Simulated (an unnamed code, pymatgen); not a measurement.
# Indexing a powder pattern

The list is the powder pattern of one crystalline phase, taken with neutrons of λ = 1.494 Å. It contains Ta, Na and O.

Calculated pattern (pymatgen): kinematic powder neutron diffraction, constant wavelength, bound coherent scattering lengths of natural elements, Lorentz factor 1/(sin² θ cos θ), nuclear scattering alone, isotropic B of 0.68 Å² (Ta), 1.21 Å² (Na) and 1.55 Å² (O). In this Laue class inequivalent planes fall at the same angle; a line is named by one strong member, which may differ between radiations. Listed are all lines between 0° and 90°, the first 19.

```tsv
2θ (°)	I
14.353	11.8
34.515	2.4
35.554	0.1
39.470	100.0
42.205	0.3
48.890	6.1
52.736	53.3
59.960	12.8
61.163	41.7
63.185	4.1
65.933	5.4
72.164	0.7
75.269	27.5
76.034	0.1
77.111	0.2
77.309	1.9
81.506	0.2
81.962	2.4
84.962	21.2
```

Q: What are the crystal system, the lattice parameters and the possible space groups?

A cell with hexagonal axes accounts for every line: 1/d² = 4(h² + hk + k²)/(3a²) + l²/c². Least squares over the listed lines gives 4/(3a²) = 0.154620 and 1/c² = 0.003108 Å⁻².

```
2θ (°)  1/d² obs     hkl  1/d² calc
14.353   0.02797     003    0.02797
34.515   0.15772     101    0.15773
35.554   0.16705     012    0.16705
39.470   0.20434     104    0.20434
42.205   0.23230     015    0.23231
48.890   0.30689     107    0.30689
52.736   0.35350     018    0.35350
59.960   0.44748  0 0 12    0.44748
61.163   0.46386     110    0.46386
63.185   0.49183     113    0.49183
65.933   0.53063  0 1 11    0.53063
72.164   0.62159     021    0.62159
75.269   0.66820     024    0.66820
76.034   0.67979  1 0 13    0.67979
77.111   0.69617     205    0.69617
77.309   0.69919  0 0 15    0.69919
81.506   0.76369  0 1 14    0.76369
81.962   0.77075     027    0.77075
84.962   0.81736     208    0.81736
```

Cell: a = 2.9365 Å, c = 17.9388 Å; volume 134.0 Å³.

All indices obey -h+k+l=3n, so the lattice is rhombohedrally centred (R). The space group sets no further condition on zones or rows. Absences alone leave R3, R-3, R32, R3m and R-3m; intensities must choose among them.

The lines alone don't give the cell's content. In the model, 3 formula units of NaTaO2 fill the cell, 11.2 Å³ a site, density 8.77 g/cm³.

Structure used (NaTaO2, R-3m (no. 166)):

| site | atom | x | y | z |
| --- | --- | --- | --- | --- |
| 3a | Ta | 0 | 0 | 0 |
| 3b | Na | 2/3 | 1/3 | 5/6 |
| 6c | O | 0 | 0 | 0.7435 |

A made-up structure: cell and coordinates come from a PBE relaxation of a made-up starting structure.

What the underlying runs cost (NaTaO2), all on 4 threads of Arm Neoverse V1, shared host:

| program | run | level | atoms | k-mesh | cutoff | wall time |
| --- | --- | --- | --- | --- | --- | --- |
| pymatgen | neutron powder pattern | – | – | – | – | 1.8 s |
| unnamed code | cell relaxation | PBE | 4 | 10×10×10 | 420 eV | 14 s |

[Logs are printed without paths, hosts, clocks, repeated set-up lines and the standing remarks that a program may print on its own settings, such as how far it seeks lower states.]

[A formula made up here can match a known compound.]
